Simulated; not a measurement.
# Re(0001) / 5.0 Å / 5 layers Ru(0001) / 5.0 Å / Re(0001) under bias

How does Re(0001) / 5.0 Å / 5 layers Ru(0001) / 5.0 Å / Re(0001) conduct as the bias rises, and where does the voltage fall?

Main program and level: unnamed code; plane-wave DFT, PBE, PAW files; density and current solved under bias between two reservoirs (Landauer), atoms on ideal sites; PAW set soft_1.

### 1. Set-up

The cell holds 27 atoms: 22 Re and 5 Ru. Its edges and angles: a = 2.761 Å, b = 2.761 Å, c = 76.808 Å, α = 90.0°, β = 90.0°, γ = 120.0°. It derives from Re and Ru. Regions: left lead, 11 atoms (11 Re); right lead, 11 atoms (11 Re); film, 5 atoms (5 Ru). Vacuum lies along c.

### 2. With a voltage probe of 100 meV

The density is solved on a 8×8 mesh with one point along the slab's normal, since vacuum closes the cell; the transmission takes a finer 16×16 mesh, because tunnelling weighs small parts of the zone. The current is taken at 300 K, and the energy step of 0.036 eV resolves that Fermi function; the density is filled with the wider smearing of 0.1 eV, which the coarser mesh needs. The outer part of each lead acts as a reservoir. The middle film gets a voltage probe: a level width of 0.1 eV and a Fermi level of its own, at which no net current enters it.

The input, input.yaml:

```yaml
crystal:
  lattice:
    - [2.7608, 0.0, 0.0]
    - [-1.3804, 2.3909229348, 0.0]
    - [0.0, 0.0, 76.8079868042]
  atoms:
    - { symbol: Re, position: [0.3333333333, 0.6666666667, 0.0911363556] }
    - { symbol: Re, position: [0.6666666667, 0.3333333333, 0.1201580771] }
    - { symbol: Re, position: [0.3333333333, 0.6666666667, 0.1491797986] }
    - { symbol: Re, position: [0.6666666667, 0.3333333333, 0.17820152] }
    - { symbol: Re, position: [0.3333333333, 0.6666666667, 0.2072232415] }
    - { symbol: Re, position: [0.6666666667, 0.3333333333, 0.236244963] }
    - { symbol: Re, position: [0.3333333333, 0.6666666667, 0.2652666845] }
    - { symbol: Re, position: [0.6666666667, 0.3333333333, 0.2942884059] }
    - { symbol: Re, position: [0.3333333333, 0.6666666667, 0.3233101274] }
    - { symbol: Re, position: [0.6666666667, 0.3333333333, 0.3523318489] }
    - { symbol: Re, position: [0.3333333333, 0.6666666667, 0.3813535704] }
    - { symbol: Ru, position: [0.6666666667, 0.3333333333, 0.4464509672] }
    - { symbol: Ru, position: [0.3333333333, 0.6666666667, 0.4732254836] }
    - { symbol: Ru, position: [0.6666666667, 0.3333333333, 0.5] }
    - { symbol: Ru, position: [0.3333333333, 0.6666666667, 0.5267745164] }
    - { symbol: Ru, position: [0.6666666667, 0.3333333333, 0.5535490328] }
    - { symbol: Re, position: [0.3333333333, 0.6666666667, 0.6186464296] }
    - { symbol: Re, position: [0.6666666667, 0.3333333333, 0.6476681511] }
    - { symbol: Re, position: [0.3333333333, 0.6666666667, 0.6766898726] }
    - { symbol: Re, position: [0.6666666667, 0.3333333333, 0.7057115941] }
    - { symbol: Re, position: [0.3333333333, 0.6666666667, 0.7347333155] }
    - { symbol: Re, position: [0.6666666667, 0.3333333333, 0.763755037] }
    - { symbol: Re, position: [0.3333333333, 0.6666666667, 0.7927767585] }
    - { symbol: Re, position: [0.6666666667, 0.3333333333, 0.82179848] }
    - { symbol: Re, position: [0.3333333333, 0.6666666667, 0.8508202014] }
    - { symbol: Re, position: [0.6666666667, 0.3333333333, 0.8798419229] }
    - { symbol: Re, position: [0.3333333333, 0.6666666667, 0.9088636444] }
kpoints:
  mp_grid: { grid: [8, 8, 1] }
hamiltonian:
  xc: pbe
  pseudopotentials: { kind: paw, paw: { folder: soft_1 } }
scf:
  occupations: { method: fermi_dirac, width: 0.1 }
  max_iter: 80
output:
  current_voltage:
    leads: [[4, 6], [20, 22]]
    bias: [0.5]
    kmesh: [16, 16]
    de: 0.036
    electrode_ends: [10, 16]
    voltage_probe: { sites: [11, 15], broadening: 0.1 }
  write_potential: true
  write_density: true
  volumetric_format: npy
```

Run with:

```
$ dft run input.yaml --threads 4 --pin off --max-ram 15360MiB --backend cpu --events-out ev --progress --plain --runs-dir out
```

Numbers of over 12 decimals in the logs are rounded to 6 here.

What it wrote:

```text
Engine: dft, aarch64-unknown-linux-gnu
Pseudopotentials: kind: paw
Pseudopotential: Re, paw, valence charge 15, recommended cutoff 420 eV (normal), soft_1/Re.paw
Pseudopotential: Ru, paw, valence charge 16, recommended cutoff 420 eV (normal), soft_1/Ru.paw
Functional definition: PBE
  parameter kappa = 0.804
  parameter beta = 0.066725
  exchange = pbe_x(kappa = kappa, mu = beta*pi^2/3)
  correlation = pbe_c(beta = beta)
Crystal: 27 atoms, lattice volume = 506.999 Å³
Basis set: ecut = 420 eV, 9899 PW (Γ)
Bands: 246, of which v1, the nominal top of the filled ones, is band 205 counted from 1 (204 counted from 0)
Symmetry: 12 space group operations
Space group: P-6m2 (ITA 187), of the structure as read, at distance tolerance 8.0e-5 Å
k-points: 10 of 64 (time reversal used)
Non-local potential: Re, projectors of the file, l = 0: 3, l = 1: 2, l = 2: 2, l = 3: 1
Non-local potential: Ru, projectors of the file, l = 0: 3, l = 1: 2, l = 2: 2, l = 3: 1
PAW form: soft (Blöchl's): semilocal exchange-correlation on the pseudo side does not see the compensation charge
PAW one-centre angular grid: Re, 590 points (default); XC on 64 Gauss nodes
PAW one-centre angular grid: Ru, 590 points (default); XC on 64 Gauss nodes
Initial wavefunctions: pseudopotential atomic-orbital guess
Functional: x = pbe(κ = 0.804, μ = 0.219515), c = pbe(β = 0.066725)
SCF iter   1: F=—  HF=-268526.857908 eV  |F-HF|=—  |Δ(HF+E_count)|=         —  Δρ=9.50e-2  dr2=3.58e3  ethr=3.10e-3  ⟨swp⟩=7.3  Hψ=9500  notcnv=0  defer=10
preconditioner: auto → LDOS  [metal: Δε(μ)=0.024 eV  Ē_g=5.540 eV  σ=0.100 eV  W_gap=0.06  n_scr=94 (ndim 8)  ℏωp=23.0 eV  f_vac=0.181  D(μ)=25.52/eV (n_scr^D=294)  β→1.0]
SCF iter   2: F=—  HF=-268517.036951 eV  |F-HF|=—  |Δ(HF+E_count)|=    9.82e0  Δρ=6.10e-2  dr2=1.26e2  ethr=3.10e-3  ⟨swp⟩=3.9  Hψ=6308  notcnv=0  defer=63
SCF iter   3: F=—  HF=-268513.009129 eV  |F-HF|=—  |Δ(HF+E_count)|=    4.03e0  Δρ=2.61e-2  dr2=1.49e1  ethr=3.10e-3  ⟨swp⟩=3.7  Hψ=6159  notcnv=0  defer=76
SCF iter   4: F=—  HF=-268511.548538 eV  |F-HF|=—  |Δ(HF+E_count)|=    1.46e0  Δρ=4.59e-3  dr2=2.85e0  ethr=3.10e-3  ⟨swp⟩=2.9  Hψ=4948  notcnv=0  defer=74
SCF iter   5: F=—  HF=-268511.526009 eV  |F-HF|=—  |Δ(HF+E_count)|=   2.25e-2  Δρ=1.71e-3  dr2=4.19e-1  ethr=6.94e-4  ⟨swp⟩=2.0  Hψ=3660  notcnv=0  defer=75
SCF iter   6: F=—  HF=-268511.527619 eV  |F-HF|=—  |Δ(HF+E_count)|=   1.61e-3  Δρ=7.45e-4  dr2=4.86e-3  ethr=1.02e-4  ⟨swp⟩=1.6  Hψ=2404  notcnv=0  defer=75
SCF iter   7: F=—  HF=-268511.528409 eV  |F-HF|=—  |Δ(HF+E_count)|=   7.90e-4  Δρ=1.92e-4  dr2=3.79e-4  ethr=1.19e-6  ⟨swp⟩=3.0  Hψ=4178  notcnv=0  defer=75
SCF iter   8: F=—  HF=-268511.528484 eV  |F-HF|=—  |Δ(HF+E_count)|=   7.53e-5  Δρ=6.82e-5  dr2=5.21e-5  ethr=9.25e-8  ⟨swp⟩=2.5  Hψ=3481  notcnv=0  defer=75
SCF iter   9: F=—  HF=-268511.529714 eV  |F-HF|=—  |Δ(HF+E_count)|=   1.23e-3  Δρ=2.20e-5  dr2=7.07e-6  ethr=1.27e-8  ⟨swp⟩=2.9  Hψ=4281  notcnv=0  defer=75
SCF iter  10: F=—  HF=-268511.529714 eV  |F-HF|=—  |Δ(HF+E_count)|=   1.18e-7  Δρ=9.30e-6  dr2=1.28e-6  ethr=1.72e-9  ⟨swp⟩=2.8  Hψ=4023  notcnv=0  defer=75
SCF iter  11: F=—  HF=-268511.529714 eV  |F-HF|=—  |Δ(HF+E_count)|=   7.92e-8  Δρ=3.22e-6  dr2=1.88e-7  ethr=3.12e-10  ⟨swp⟩=2.5  Hψ=3857  notcnv=0  defer=75
SCF iter  12: F=-268511.529714 eV  HF=-268511.529714 eV  |F-HF|=2.20e-8  |Δ(HF+E_count)|=   2.46e-8  Δρ=1.32e-6  dr2=3.11e-8  ethr=2.44e-11  ⟨swp⟩=10.1  Hψ=7259  notcnv=0
SCF 1 converged in 12 iterations: F = -268511.529714 eV  dr2 = 3.11e-8
  greatest PAW one-centre occupation: 1.000 electrons in one spin orbital (limit 2), on the Re atom at site 22 (counted from 0), in its partial waves of l = 0
bias +0 V, iteration  1: dr2 3.33e-1 eV, mean Fermi level 17.4373 eV
bias +0 V, iteration  2: dr2 3.01e-3 eV, mean Fermi level 17.4367 eV
bias +0 V, iteration  3: dr2 1.40e-3 eV, mean Fermi level 17.4376 eV
bias +0 V, iteration  4: dr2 4.51e-5 eV, mean Fermi level 17.4381 eV
bias +0 V, iteration  5: dr2 4.69e-6 eV, mean Fermi level 17.4385 eV
bias +0 V, iteration  6: dr2 2.96e-7 eV, mean Fermi level 17.4386 eV
bias +0 V, iteration  7: dr2 2.62e-8 eV, mean Fermi level 17.4387 eV
transmission: 198 of 1980 steps passed
transmission: 396 of 1980 steps passed
[...]
transmission: 1980 of 1980 steps passed
bias +0.5 V, iteration  1: dr2 8.36e2 eV, mean Fermi level 17.4475 eV
bias +0.5 V, iteration  2: dr2 1.41e2 eV, mean Fermi level 17.4382 eV
bias +0.5 V, iteration  3: dr2 2.63e-1 eV, mean Fermi level 17.4383 eV
bias +0.5 V, iteration  4: dr2 4.40e-3 eV, mean Fermi level 17.4383 eV
bias +0.5 V, iteration  5: dr2 2.93e-4 eV, mean Fermi level 17.4385 eV
bias +0.5 V, iteration  6: dr2 1.89e-5 eV, mean Fermi level 17.4385 eV
bias +0.5 V, iteration  7: dr2 4.15e-6 eV, mean Fermi level 17.4386 eV
bias +0.5 V, iteration  8: dr2 2.79e-7 eV, mean Fermi level 17.4386 eV
bias +0.5 V, iteration  9: dr2 5.33e-8 eV, mean Fermi level 17.4386 eV
transmission: 198 of 1980 steps passed
transmission: 396 of 1980 steps passed
[...]
transmission: 1980 of 1980 steps passed
bias +0.5 V, iteration  1: dr2 1.12e1 eV, mean Fermi level 17.4576 eV
bias +0.5 V, iteration  2: dr2 5.54e-1 eV, mean Fermi level 17.4549 eV
bias +0.5 V, iteration  3: dr2 7.54e-3 eV, mean Fermi level 17.4538 eV
bias +0.5 V, iteration  4: dr2 8.63e-4 eV, mean Fermi level 17.4537 eV
bias +0.5 V, iteration  5: dr2 2.99e-5 eV, mean Fermi level 17.4537 eV
bias +0.5 V, iteration  6: dr2 1.27e-6 eV, mean Fermi level 17.4536 eV
bias +0.5 V, iteration  7: dr2 3.51e-7 eV, mean Fermi level 17.4536 eV
bias +0.5 V, iteration  8: dr2 7.18e-8 eV, mean Fermi level 17.4536 eV
transmission: 198 of 1980 steps passed
transmission: 396 of 1980 steps passed
[...]
transmission: 1980 of 1980 steps passed
bias +0.5 V, iteration  1: dr2 3.56e0 eV, mean Fermi level 17.4429 eV
bias +0.5 V, iteration  2: dr2 2.93e-1 eV, mean Fermi level 17.4443 eV
bias +0.5 V, iteration  3: dr2 1.08e-2 eV, mean Fermi level 17.4449 eV
bias +0.5 V, iteration  4: dr2 3.98e-4 eV, mean Fermi level 17.4450 eV
bias +0.5 V, iteration  5: dr2 1.52e-5 eV, mean Fermi level 17.4450 eV
bias +0.5 V, iteration  6: dr2 5.17e-7 eV, mean Fermi level 17.4451 eV
bias +0.5 V, iteration  7: dr2 7.30e-8 eV, mean Fermi level 17.4451 eV
transmission: 198 of 1980 steps passed
transmission: 396 of 1980 steps passed
[...]
transmission: 1980 of 1980 steps passed
SCF converged after 12 iterations
Free energy (F): -268511.529714 eV
Harris-Foulkes:  -268511.529714 eV  (|F-HF|=2.20e-8)
Internal energy: -268510.643093 eV  (E = F + TS)
E sigma→0 (E₀):  -268511.086403 eV
Entropy (-TS):   -0.886622 eV (-32.838 meV/atom)
Fermi energy:    17.431918 eV
--- Per-component energies (eV) ---
  E_band       = -4479.744894
  E_kinetic    = 13785.312931
  E_local      = -563269.444266  (includes V_loc(G=0)·N_el)
  E_nonlocal   = 3833.507628
  E_hartree    = 276689.193410
  E_xc         = -8683.018129
  E_vxc        = -7441.740731  (∫ρ·V_xc dr)
  E_paw        = -209009.714163  (= ΣΔE_a)
  E_vpaw       = -4765.685824  (= ΣTr[D̂ρ^β])
  E_aug_tail   = 0.004443  (compensation charges beyond the density's cutoff)
  E_ewald      = 218143.515054
  E_smearing   = -0.886622  (= −TS)
  E_closure    = 0.000000  (closes the sum)
  Σ components = -268511.529714   (vs F -268511.529714, Δ=0.00e0)
--- Band table (eV; the first three rows and the last of 10) ---
  k-point 0: bands = [... 201 lower, 16.3595, 16.3595, 16.4636, 16.5035, 16.5035, 16.5035, 16.5035, 16.6281, ... 37 higher]
  k-point 1: bands = [... 201 lower, 16.4827, 16.4960, 16.4960, 16.5314, 16.6068, 16.6533, 16.6533, 16.6537, ... 37 higher]
  k-point 2: bands = [... 201 lower, 16.8253, 17.0037, 17.0375, 17.0375, 17.1397, 17.2791, 17.3156, 17.3156, ... 37 higher]
  k-point 9: bands = [... 201 lower, 17.3814, 17.3814, 17.5850, 17.5850, 17.9645, 17.9645, 18.0827, 18.1104, ... 37 higher]
--- Current–voltage curve ---
  leads      : [4, 6] from 7.00 to 29.29 and [20, 22] from 47.52 to 69.81 Å, reservoirs outside 21.19 and 55.62
  electrodes : end at 29.29 and 47.52 Å
  density    : 350 bands, filled at a thermal energy of 1.000e-1 eV; current at 300 K
  bias (V)   current (A)   every other point   every other energy   edges, levels   drop (V)   electrons moved   misfit (meV)   iterations
        +0      0.0000e0            0.0000e0             0.0000e0        0.0000e0     +0.000            0.00e0          100.9   7
      +0.5     1.6201e-6           1.8371e-6            1.6178e-6       9.9665e-9     +0.471           3.12e-3          106.0   24
  At 0 V the conductance is 3.5784e-6 S, 5.4211e13 S/m².
```

It took 16 min on 4 threads of Arm Neoverse V1, shared host; peak memory 4.3 GiB; 54 min of CPU time.

This step gave:

```
free energy                               : -268511.5297 eV
energy at zero smearing                   : -268511.0864 eV
Fermi energy                              : 17.43 eV
conductance at 0 V                        : 5.42e13 S/m²
conductance at 0 V per cell               : 0.04618 G₀
current at 0.5 V                          : 1.62e-6 A
voltage drop at 0.5 V                     : 0.4714 V
cell area                                 : 6.601 Å²
I/V at the lowest positive bias, per cell : 0.04182 G₀
```

Cell area 6.601 Å². The current through one cell, I by bias:

```tsv
bias (V)	current through one cell, I (μA)
0.000	0
0.500	1.62
```

Curves for up to five of the biases; the window between the two Fermi levels is ±V/2. The transmission per spin, zone mean by energy, zero at the mean Fermi level; read off at these points:

```tsv
energy (eV)	0 V	0.5 V
-0.540	-	0.0212
-0.504	-	0.0164
-0.468	-	0.0141
-0.432	-	0.0123
-0.396	-	0.0137
-0.360	-	0.00776
-0.324	-	0.00832
-0.288	0.0242	0.00872
-0.252	0.0238	0.00866
-0.216	0.0194	0.0233
-0.180	0.0209	0.0202
-0.144	0.0193	0.0120
-0.108	0.0135	0.00903
-0.072	0.0191	0.00764
-0.036	0.0231	0.00693
0.000	0.0140	0.00820
0.036	0.0252	0.0114
0.072	0.0129	0.0140
0.108	0.0120	0.0101
0.144	0.0143	0.0118
0.180	0.0128	0.0191
0.216	0.0158	0.0108
0.252	0.0180	0.0189
0.288	0.0188	0.0174
0.324	-	0.0154
0.360	-	0.0137
0.396	-	0.0112
0.432	-	0.0101
0.468	-	0.00961
0.504	-	0.0122
0.540	-	0.0124
```

Open channels of the leads at 0 V, zone mean against energy, zero at the Fermi level:

```tsv
energy (eV)	channels left	channels right
-0.288	1.40	1.40
-0.252	1.38	1.38
-0.216	1.47	1.47
-0.180	1.42	1.42
-0.144	1.45	1.45
-0.108	1.33	1.33
-0.072	1.26	1.26
-0.036	1.26	1.26
0.000	1.23	1.23
0.036	1.28	1.28
0.072	1.30	1.30
0.108	1.21	1.21
0.144	1.21	1.21
0.180	1.21	1.21
0.216	1.22	1.22
0.252	1.29	1.29
0.288	1.29	1.29
```

The Hartree potential energy less that at 0 V, planar mean, 0.5 V by z:

z (Å), Hartree potential energy less that at 0 V, planar mean, 0.5 V (eV) and a bar from the least value:
```
      0.0      0.005 ###############
      2.5      0.127 ######################
      5.0      0.239 #############################
      7.5      0.256 ##############################
     10.0      0.256 ##############################
     12.5      0.255 ##############################
     15.0      0.254 ##############################
     17.5      0.248 #############################
     20.0      0.248 ##############################
     22.5      0.235 #############################
     25.0      0.239 #############################
     27.5      0.231 ############################
     30.0      0.225 ############################
     32.5      0.007 ###############
     35.0     -0.025 #############
     37.5     -0.027 #############
     40.0     -0.025 #############
     42.5     -0.028 #############
     45.0     -0.090 #########
     47.5     -0.229 #
     50.0     -0.220 #
     52.5     -0.230 #
     55.0     -0.227 #
     57.5     -0.235 #
     60.0     -0.237 
     62.5     -0.242 
     65.0     -0.243 
     67.5     -0.244 
     70.0     -0.244 
     72.5     -0.200 ###
     75.0     -0.083 ##########
```

The biased cycles converged, and the potential of a lead differs from one period to the next by at most 106 meV, more than the few hundredths of an eV wanted.

By hand: at 0.5 V the transmission averages 0.0127 per spin between −V/2 and V/2, so I ≈ G0 T V = 7.748×10⁻⁵ S × 0.0127 × 0.5 V = 4.9e-7 A, against 1.6e-6 A from the program's sum. The listed transmission is the coherent part alone; the rest of the current passes by way of the voltage probe.

(Continued in part 2 of 2.)

[Logs are printed without paths, hosts, clocks, repeated set-up lines and the standing remarks that a program may print on its own settings, such as how far it seeks lower states.]

[Hosts, paths, dates, database ids (printed as entryN), source tags and the programs' standing remarks are cut or masked in the printed files.]
